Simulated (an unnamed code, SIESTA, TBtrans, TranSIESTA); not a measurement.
# Green-function transport: Os chain with two N atoms in line (relaxed at zero bias, lead layers held), part 2 of 4

Aim: how much does the transmission of Os chain with two N atoms in line (relaxed at zero bias, lead layers held) hang on the level of theory, and what does each level cost? The current runs along the third cell vector; the first and last atoms are layers of the leads.

SIESTA 5.4.2, the unnamed code, TranSIESTA 5.4.2 and TBtrans 5.4.2; PBE, numerical atomic orbitals (DZP), PseudoDojo norm-conserving files converted to PSML; other levels are named step by step (the session's first sound run).

So far, transmission at the Fermi level: step 3 (the same cell by plane waves) 1.97.

### Step 4. Bulk run of the lead

This step: PBE, numerical atomic orbitals (DZP), PseudoDojo norm-conserving files converted to PSML; periodic bulk run (SIESTA 5.4.2).

System of this step: principal layer of the lead. The cell holds 4 atoms: 4 Os. Cell: a = 9.000 Å, b = 9.000 Å, c = 9.120 Å, α = 90.0°, β = 90.0°, γ = 90.0°. Vacuum lies along a and b. The structure's axis is c.

The half-infinite leads enter through self-energies, which come from the Hamiltonian of one bulk principal layer. This run also gives the lead's Fermi level, to which the junction is matched.

ELEC.fdf reads:

```
SystemLabel ELEC
NumberOfAtoms 4
NumberOfSpecies 2
%block ChemicalSpeciesLabel
  1 76 Os
  2 7 N
%endblock ChemicalSpeciesLabel
LatticeConstant 1.0 Ang
%block LatticeVectors
  9.000000 0.000000 0.000000
  0.000000 9.000000 0.000000
  0.000000 0.000000 9.120000
%endblock LatticeVectors
AtomicCoordinatesFormat Ang
%block AtomicCoordinatesAndAtomicSpecies
  4.500000 4.500000 1.140000 1
  4.500000 4.500000 3.420000 1
  4.500000 4.500000 5.700000 1
  4.500000 4.500000 7.980000 1
%endblock AtomicCoordinatesAndAtomicSpecies
XC.Functional GGA
XC.Authors PBE
PAO.BasisSize DZP
PAO.EnergyShift 0.01 Ry
PAO.SplitNorm 0.15
Mesh.Cutoff 300 Ry
ElectronicTemperature 300 K
Spin non-polarized
MaxSCFIterations 200
SCF.MustConverge true
SCF.DM.Tolerance 0.0001
SCF.H.Tolerance 0.001 eV
SCF.Mixer.Method Pulay
SCF.Mixer.Weight 0.1
SCF.Mixer.History 10
WriteMullikenPop 1
%block kgrid.MonkhorstPack
  1 0 0 0.0
  0 1 0 0.0
  0 0 34 0.0
%endblock kgrid.MonkhorstPack
Diag.ParallelOverK true
TS.HS.Save true
TS.DE.Save true
```

Command:

```bash
$ OMP_NUM_THREADS=1 mpirun -n 4 siesta ELEC.fdf > dzp.lead.out
```

What it wrote:

```text
[set-up: chosen lines alone; mixer, timer, moment and ruler lines and repeats of a warning are left out throughout]
                           *  WELCOME TO SIESTA  *
reinit: Reading from file ELEC.fdf
reinit: System Label: ELEC
Semicore shell(s) with  8 electrons included in the valence for Os
%block PAO.Basis                 # Define Basis set
# WARNING: This information might be incomplete!
Os                    5                    # Species label, number of l-shells
 n=5   0   1                         # n, l, Nzeta
   2.625
   1.000
 n=6   0   2                         # n, l, Nzeta
   6.445      4.724
   1.000      1.000
 n=5   1   1                         # n, l, Nzeta
   3.094
   1.000
 n=6   1   1                         # n, l, Nzeta
   6.445
   1.000
 n=5   2   2                         # n, l, Nzeta
   5.057      3.452
   1.000      1.000
N                     2                    # Species label, number of l-shells
 n=2   0   2                         # n, l, Nzeta
   3.944      2.617
   1.000      1.000
 n=2   1   2 P   1                   # n, l, Nzeta, Polarization, NzetaPol
   4.781      3.167
   1.000      1.000
%endblock PAO.Basis
siesta: System type = chain
initatomlists: Number of atoms, orbitals, and projectors:      4    76   128
redata: Spin configuration                          = none
redata: Mesh Cutoff                                 =   300.0000 Ry
redata: Max. number of SCF Iter                     =      200
Total number of electrons:    64.000000
siesta: k-grid: Number of k-points = 18
Attempting to read DM from file... Failed...
InitMesh: MESH = 96 x 96 x 96 = 884736
InitMesh: Mesh cutoff (required, used) =   300.000   306.235 Ry
[...]
iscf     Eharris(eV)        E_KS(eV)     FreeEng(eV)     dDmax    Ef(eV) dHmax(eV)
   scf:    1   -10966.601297   -10981.471711   -10981.492714  0.848237 -2.391287  8.787358
   scf:    2   -10985.124732   -10983.379779   -10983.400747  0.152729 -2.848530  6.635862
   scf:    3   -10986.956484   -10985.843724   -10985.864916  0.409640 -4.259028  0.325378
   scf:    4   -10985.848103   -10985.848285   -10985.869934  0.015498 -4.318267  0.195602
   scf:    5   -10985.851679   -10985.851313   -10985.874363  0.033090 -4.199264  0.063079
   scf:    6   -10985.850925   -10985.851158   -10985.874086  0.003527 -4.187109  0.101585
   scf:    7   -10985.853691   -10985.852653   -10985.874854  0.007551 -4.217984  0.018172
   scf:    8   -10985.852549   -10985.852601   -10985.874872  0.000278 -4.217786  0.015929
   scf:    9   -10985.852238   -10985.852425   -10985.874887  0.000703 -4.218008  0.008508
   scf:   10   -10985.852511   -10985.852470   -10985.874893  0.000674 -4.220973  0.000301
   scf:   11   -10985.852473   -10985.852471   -10985.874893  0.000011 -4.220996  0.000289
SCF Convergence by DM+H criterion
max |DM_out - DM_in|         :     0.0000108702
max |H_out - H_in|      (eV) :     0.0002887705
SCF cycle converged after 11 iterations
[...]
siesta: E_KS(eV) =           -10985.8525
[...]
Max    0.000000    constrained
[...]
siesta: Final energy (eV):
siesta:  Band Struct. =   -2105.580861
siesta:       Kinetic =    3068.391020
siesta:       Hartree =    7968.968961
siesta:         Edftu =       0.000000
siesta:       Eso     =       0.000000
siesta:    Ext. field =       0.000000
siesta:         Exch. =   -2098.014127
siesta:         Corr. =    -137.199423
siesta:     Bulk bias =       0.000000
siesta:   Exch.-corr. =   -2235.213551
siesta:  Ion-electron =  -19583.202087
siesta:       Ion-ion =    -204.796815
siesta:       Ekinion =       0.000000
siesta: D3 dispersion =       0.000000
siesta:         Total =  -10985.852471
siesta:         Fermi =      -4.220996
[...]
WARNING: BASIS_ENTHALPY and BASIS_HARRIS_ENTHALPY files are deprecated. They will be removed in future releases.
[...]
Mulliken Atomic Populations:
Atom #   charge [q] valence [e]  Species
     1    -0.000000   16.000000  Os
     2     0.000000   16.000000  Os
     3    -0.000000   16.000000  Os
     4     0.000000   16.000000  Os
--------------------
 Total    -0.000000
[...]
Job completed
Job completed
```

This step gave:

| Property | Result |
| --- | --- |
| free energy | -10985.8749 eV |
| Fermi energy | -4.221 eV |
| orbitals | 76 |
| largest coupling past the next principal layer | 0 eV |

SIESTA lists orbital radii in bohr. The longest on the lead's atoms, 6.45 bohr, is 3.41 Å, so two such orbitals overlap up to 6.82 Å; the nearest atoms of layers two apart are 11.40 Å apart. The projectors of the pseudopotentials let the Hamiltonian reach a little farther than the overlap.

A principal layer may touch only the next one. The stored Hamiltonian has no element past the next layer.

### Step 5. The junction at zero bias, case PBE, DZP

This step: PBE, numerical atomic orbitals (DZP), PseudoDojo norm-conserving files converted to PSML; open system by non-equilibrium Green functions (TranSIESTA 5.4.2).

System of this step: Os chain with two N atoms in line as built, then relaxed. The cell holds 14 atoms: 12 Os and 2 N. Cell: a = 9.000 Å, b = 9.000 Å, c = 29.849 Å, α = 90.0°, β = 90.0°, γ = 90.0°. Regions: left electrode layer, 4 atoms (4 Os); scattering region, 6 atoms (4 Os and 2 N); right electrode layer, 4 atoms (4 Os). Vacuum lies along a and b. The structure's axis is c.

Now the junction itself. A periodic cycle gives a start, then the density is found from Green functions with open boundaries, summed on a complex contour that starts below the deepest valence shell.

DEV.fdf reads:

```
SystemLabel DEV
NumberOfAtoms 14
NumberOfSpecies 2
%block ChemicalSpeciesLabel
  1 76 Os
  2 7 N
%endblock ChemicalSpeciesLabel
LatticeConstant 1.0 Ang
%block LatticeVectors
  9.000000 0.000000 0.000000
  0.000000 9.000000 0.000000
  0.000000 0.000000 29.848800
%endblock LatticeVectors
AtomicCoordinatesFormat Ang
%block AtomicCoordinatesAndAtomicSpecies
  4.500000 4.500000 1.140000 1
  4.500000 4.500000 3.420000 1
  4.500000 4.500000 5.700000 1
  4.500000 4.500000 7.980000 1
  4.500000 4.500000 10.208310 1
  4.500000 4.500000 12.441375 1
  4.500000 4.500000 14.323544 2
  4.500000 4.500000 15.525270 2
  4.500000 4.500000 17.407432 1
  4.500000 4.500000 19.640487 1
  4.500000 4.500000 21.868800 1
  4.500000 4.500000 24.148800 1
  4.500000 4.500000 26.428800 1
  4.500000 4.500000 28.708800 1
%endblock AtomicCoordinatesAndAtomicSpecies
XC.Functional GGA
XC.Authors PBE
PAO.BasisSize DZP
PAO.EnergyShift 0.01 Ry
PAO.SplitNorm 0.15
Mesh.Cutoff 300 Ry
ElectronicTemperature 300 K
Spin non-polarized
MaxSCFIterations 200
SCF.MustConverge true
SCF.DM.Tolerance 0.002
SCF.H.Tolerance 0.03 eV
TS.SCF.DM.Tolerance 0.0001
TS.SCF.H.Tolerance 2.205e-04 Ry
SCF.Mixer.Method Pulay
SCF.Mixer.Weight 0.1
SCF.Mixer.History 10
WriteMullikenPop 1
%block kgrid.MonkhorstPack
  1 0 0 0.0
  0 1 0 0.0
  0 0 6 0.0
%endblock kgrid.MonkhorstPack
%block TS.Elecs
  Left
  Right
%endblock TS.Elecs
%block TS.Elec.Left
  HS ELEC.TSHS
  DM-init bulk
  chemical-potential Left
  semi-inf-direction -A3
  electrode-position 1
  bulk true
  Eta 0.0001 eV
  Out-of-core true
  tbt.Out-of-core false
%endblock TS.Elec.Left
%block TS.Elec.Right
  HS ELEC.TSHS
  DM-init bulk
  chemical-potential Right
  semi-inf-direction +A3
  electrode-position end -1
  bulk true
  Eta 0.0001 eV
  Out-of-core true
  tbt.Out-of-core false
%endblock TS.Elec.Right
%block TS.ChemPots
  Left
  Right
%endblock TS.ChemPots
%block TS.ChemPot.Left
  mu V/2
  contour.eq
    begin
      C-Left
      T-Left
    end
%endblock TS.ChemPot.Left
%block TS.Contour.C-Left
  part circle
  from -110.0 eV + V/2 to -10 kT + V/2
  points 40
  method g-legendre
%endblock TS.Contour.C-Left
%block TS.Contour.T-Left
  part tail
  from prev to inf
  points 10
  method g-fermi
%endblock TS.Contour.T-Left
%block TS.ChemPot.Right
  mu -V/2
  contour.eq
    begin
      C-Right
      T-Right
    end
%endblock TS.ChemPot.Right
%block TS.Contour.C-Right
  part circle
  from -110.0 eV - V/2 to -10 kT - V/2
  points 40
  method g-legendre
%endblock TS.Contour.C-Right
%block TS.Contour.T-Right
  part tail
  from prev to inf
  points 10
  method g-fermi
%endblock TS.Contour.T-Right
TS.Elecs.Neglect.Principal true
TS.Contours.Eq.Pole 2.5 eV
%block TS.Contours.nEq
  neq
%endblock TS.Contours.nEq
%block TS.Contour.nEq.neq
  part line
  from -|V|/2 - 5 kT to |V|/2 + 5 kT
  delta 0.02 eV
  method mid-rule
%endblock TS.Contour.nEq.neq
SaveElectrostaticPotential true
DM.UseSaveDM true
SolutionMethod transiesta
TS.Voltage 0 eV
TS.SCF.dQ.Converge false
TS.Contours.nEq.Eta 0.005 eV
```

Command:

```bash
$ OMP_NUM_THREADS=1 mpirun -n 4 siesta DEV.fdf > dzp.scf0.out
```

What it wrote:

```text
[set-up: chosen lines alone; mixer, timer, moment and ruler lines and repeats of a warning are left out throughout]
                           *  WELCOME TO SIESTA  *
reinit: Reading from file DEV.fdf
reinit: System Label: DEV
Semicore shell(s) with  8 electrons included in the valence for Os
# WARNING: This information might be incomplete!
siesta: System type = chain
initatomlists: Number of atoms, orbitals, and projectors:     14   254   400
redata: Spin configuration                          = none
redata: Mesh Cutoff                                 =   300.0000 Ry
redata: Max. number of SCF Iter                     =      200
Total number of electrons:   202.000000
siesta: k-grid: Number of k-points = 4
ts: Voltage                                         =    0.0000 Volts
ts: Electronic temperature                          =  300.000000 K
ts: Solution method                                 =    BTD
ts:           >> Electrodes <<
ts: >> Left
ts:   Semi-infinite direction for electrode         = negative wrt. E3
ts:   Chemical shift                                =    0.000000 eV
ts:   Electronic temperature                        =  300.000000 K
ts:   Bulk H, S in electrode region                 =    T
ts: >> Right
ts:   Semi-infinite direction for electrode         = positive wrt. E3
ts:   Chemical shift                                =    0.000000 eV
ts:   Electronic temperature                        =  300.000000 K
ts:   Bulk H, S in electrode region                 =    T
ts:            >> Residual contour <<
ts:    Number of poles                              =   16
ts:          >> Equilibrium contour <<
 Left principal cell is perfect!
 Right principal cell is perfect!
Attempting to read DM, EDM from TSDE file... Failed...
Attempting to read DM from file... Failed...
transiesta: Initialization run using siesta
InitMesh: MESH = 96 x 96 x 320 = 2949120
InitMesh: Mesh cutoff (required, used) =   300.000   314.456 Ry
[...]
iscf     Eharris(eV)        E_KS(eV)     FreeEng(eV)     dDmax    Ef(eV) dHmax(eV)
   scf:    1   -33394.855244   -33486.049606   -33486.129588  1.046304 -2.445407 24.409651
   scf:    2   -32760.176921   -33280.143197   -33280.158692  1.520274 -2.561245 94.941862
   scf:    3   -33554.032534   -33502.414848   -33502.457397  0.930890 -2.882562 21.208779
   scf:    4   -33363.841008   -33471.622619   -33471.647729  0.632566 -3.048347 30.220434
   scf:    5   -33481.024399   -33491.432256   -33491.495308  0.458653 -3.293359 27.308779
   scf:    6   -33479.509952   -33487.964191   -33488.063411  0.207194 -3.569136 30.807432
   scf:    7   -33463.548996   -33506.766119   -33506.870391  0.534736 -4.385381 15.554320
   scf:    8   -33519.354903   -33513.824515   -33513.925788  0.114513 -4.361853 11.152140
   scf:    9   -33510.216669   -33512.080334   -33512.182287  0.030561 -4.366701 13.033867
   scf:   10   -33504.092619   -33508.277821   -33508.380962  0.049556 -4.376208 15.666024
   scf:   11   -33520.508941   -33519.894248   -33519.985899  0.249119 -4.311514  0.585376
   scf:   12   -33518.984127   -33519.599902   -33519.691364  0.043751 -4.310787  2.978132
   scf:   13   -33519.911620   -33519.933744   -33520.023092  0.055099 -4.303316  0.452014
   scf:   14   -33519.944116   -33519.942148   -33520.029740  0.011423 -4.290677  0.202846
   scf:   15   -33519.934109   -33519.941568   -33520.029018  0.006801 -4.289525  0.270689
   scf:   16   -33519.942490   -33519.946939   -33520.033566  0.009467 -4.275462  0.309325
   scf:   17   -33519.951258   -33519.949219   -33520.035163  0.004451 -4.270169  0.284060
   scf:   18   -33519.949468   -33519.950692   -33520.036731  0.004703 -4.276023  0.090710
   scf:   19   -33519.950535   -33519.951128   -33520.037085  0.003040 -4.274270  0.113471
   scf:   20   -33519.951082   -33519.951187   -33520.037128  0.001109 -4.272639  0.112478
   scf:   21   -33519.951061   -33519.951185   -33520.037175  0.000709 -4.272552  0.111193
   scf:   22   -33519.951210   -33519.951231   -33520.037242  0.000946 -4.272107  0.107275
   scf:   23   -33519.950909   -33519.951319   -33520.037414  0.001523 -4.272034  0.055956
   scf:   24   -33519.951090   -33519.951350   -33520.037434  0.001516 -4.270686  0.062525
[... further lines left out ...]
ts-q:    73.102    62.869     1.047    62.869     1.042  0.599E-01
ts-scf:    5   -40866.543727   -40866.761918   -40866.761918  0.068222 -4.270022  1.786223
ts-q:    73.570    62.869     1.028    62.869     1.029  0.497E+00
ts-scf:    6   -40863.826338   -40865.891784   -40865.891784  0.115833 -4.270022  4.184764
ts-q:    73.007    62.869     1.028    62.869     1.028 -0.672E-01
ts-scf:    7   -40861.342670   -40864.051168   -40864.051168  0.085612 -4.270022  0.961770
ts-q:    73.142    62.869     1.039    62.869     1.040  0.899E-01
ts-scf:    8   -40867.228364   -40865.674486   -40865.674486  0.028217 -4.270022  0.569113
ts-q:    73.417    62.869     1.050    62.869     1.051  0.387E+00
ts-scf:    9   -40869.023328   -40867.559391   -40867.559391  0.045956 -4.270022  2.798141
ts-q:    72.976    62.869     1.048    62.869     1.048 -0.599E-01
ts-scf:   10   -40863.159621   -40865.625195   -40865.625195  0.053515 -4.270022  0.754638
ts-q:    73.078    62.869     1.061    62.869     1.061  0.700E-01
ts-scf:   11   -40869.770244   -40867.710652   -40867.710652  0.012820 -4.270022  0.290427
ts-q:    73.091    62.869     1.050    62.869     1.050  0.603E-01
ts-scf:   12   -40865.138042   -40866.426390   -40866.426390  0.006569 -4.270022  0.192820
ts-q:    73.075    62.869     1.051    62.869     1.051  0.473E-01
ts-scf:   13   -40866.570115   -40866.498754   -40866.498754  0.002506 -4.270022  0.068038
ts-q:    73.068    62.869     1.051    62.869     1.051  0.386E-01
ts-scf:   14   -40866.269115   -40866.384201   -40866.384201  0.001102 -4.270022  0.002481
ts-q:    73.067    62.869     1.051    62.869     1.051  0.381E-01
ts-scf:   15   -40866.368095   -40866.376160   -40866.376160  0.000151 -4.270022  0.004206
ts-q:    73.068    62.869     1.051    62.869     1.051  0.386E-01
ts-scf:   16   -40866.377596   -40866.376867   -40866.376867  0.000081 -4.270022  0.001132
SCF Convergence by DM+H criterion
max |DM_out - DM_in|         :     0.0000805976
max |H_out - H_in|      (eV) :     0.0011324845
     Q(TS) - Q(dev)          :     0.0385800682
SCF cycle converged after 16 iterations
[...]
siesta: E_KS(eV) =           -33521.4764
[...]
Max    6.224249    constrained
[...]
Max    6.224249    constrained
[...]
transiesta: Charge distribution, target =    202.00000
Total charge                  [Q]  :    202.03858
Device                        [D]  :     73.06798
Left                          [E1] :    62.86911
Left                 / device [C1] :     1.05074
Right                         [E2] :    62.86911
Right                / device [C2] :     1.05075
Other                         [O]  :      1.13089
Excess charge                [dQ]  :  3.85801E-02
[...]
siesta: Final energy (eV):
siesta:  Band Struct. =   -6474.287075
siesta:       Kinetic =    9578.002786
siesta:       Hartree =   24788.951648
siesta:         Edftu =       0.000000
siesta:       Eso     =       0.000000
siesta:    Ext. field =       0.000000
siesta:         Exch. =   -6445.772450
siesta:         Corr. =    -423.552992
siesta:     Bulk bias =       0.000000
siesta:   Exch.-corr. =   -6869.325441
siesta:  Ion-electron =  -60862.804433
siesta:       Ion-ion =    -156.301003
siesta:       Ekinion =       0.000000
siesta: D3 dispersion =       0.000000
siesta:         Total =  -33521.476444
ts:         E-dN  =       0.000000
ts:     Band Stru =   -2273.053038
ts:       Kinetic =    3452.751944
ts:      Ion-elec =  -62082.454015
ts:         Total =  -40866.376867
siesta:         Fermi =      -4.270022
siesta: Atomic forces (eV/Ang):
siesta:      1    0.000000    0.000000   -0.026893
siesta:      2    0.000000    0.000000   -0.004980
siesta:      3    0.000000   -0.000000    0.719665
siesta:      4   -0.000000   -0.000000    4.756408
siesta:      5   -0.000000   -0.000000   -6.224089
siesta:      6    0.000000   -0.000000   -0.195317
siesta:      7   -0.000000    0.000000    0.356656
siesta:      8    0.000000   -0.000000   -0.356952
siesta:      9   -0.000000   -0.000000    0.195182
siesta:     10    0.000000   -0.000000    6.224249
siesta:     11    0.000000    0.000000   -4.756263
siesta:     12    0.000000    0.000000   -0.719594
siesta:     13    0.000000   -0.000000    0.005001
siesta:     14   -0.000000   -0.000000    0.026913
siesta: ----------------------------------------
siesta:    Tot    0.000000    0.000000   -0.000014
[...]
WARNING: BASIS_ENTHALPY and BASIS_HARRIS_ENTHALPY files are deprecated. They will be removed in future releases.
[...]
Mulliken Atomic Populations:
Atom #   charge [q] valence [e]  Species
     1    -0.000000   16.000000  Os
     2     0.000000   16.000000  Os
     3    -0.004306   16.004306  Os
     4     0.044382   15.955618  Os
     5    -0.062602   16.062602  Os
     6     0.128590   15.871410  Os
     7    -0.125346    5.125346  N
     8    -0.125345    5.125345  N
     9     0.128581   15.871419  Os
    10    -0.062608   16.062608  Os
    11     0.044379   15.955621  Os
    12    -0.004305   16.004305  Os
    13    -0.000000   16.000000  Os
    14     0.000000   16.000000  Os
--------------------
 Total    -0.038580
[...]
dhscf: Vacuum level (max, mean) =    0.108327    0.051905 eV
[...]
Job completed
Job completed
```

This step gave:

```yaml
orbitals: 254
excess_charge_of_the_open_region: 0.0386 e
```

The open region is not held to a fixed charge; it ends 0.039 electron over neutrality, which can shift levels. The largest force on an atom between the electrode layers and over 3 Å from them is 0.36 eV/Å.

(Continued in part 3 of 4.)

[Logs are printed without paths, hosts, clocks, repeated set-up lines and the standing remarks that a program may print on its own settings, such as how far it seeks lower states.]

[Hosts, paths, dates, database ids (printed as entryN), source tags and the programs' standing remarks are cut or masked in the printed files.]

[The hand estimate by Mott's formula is printed only where it lies within 25 % of the full integral.]
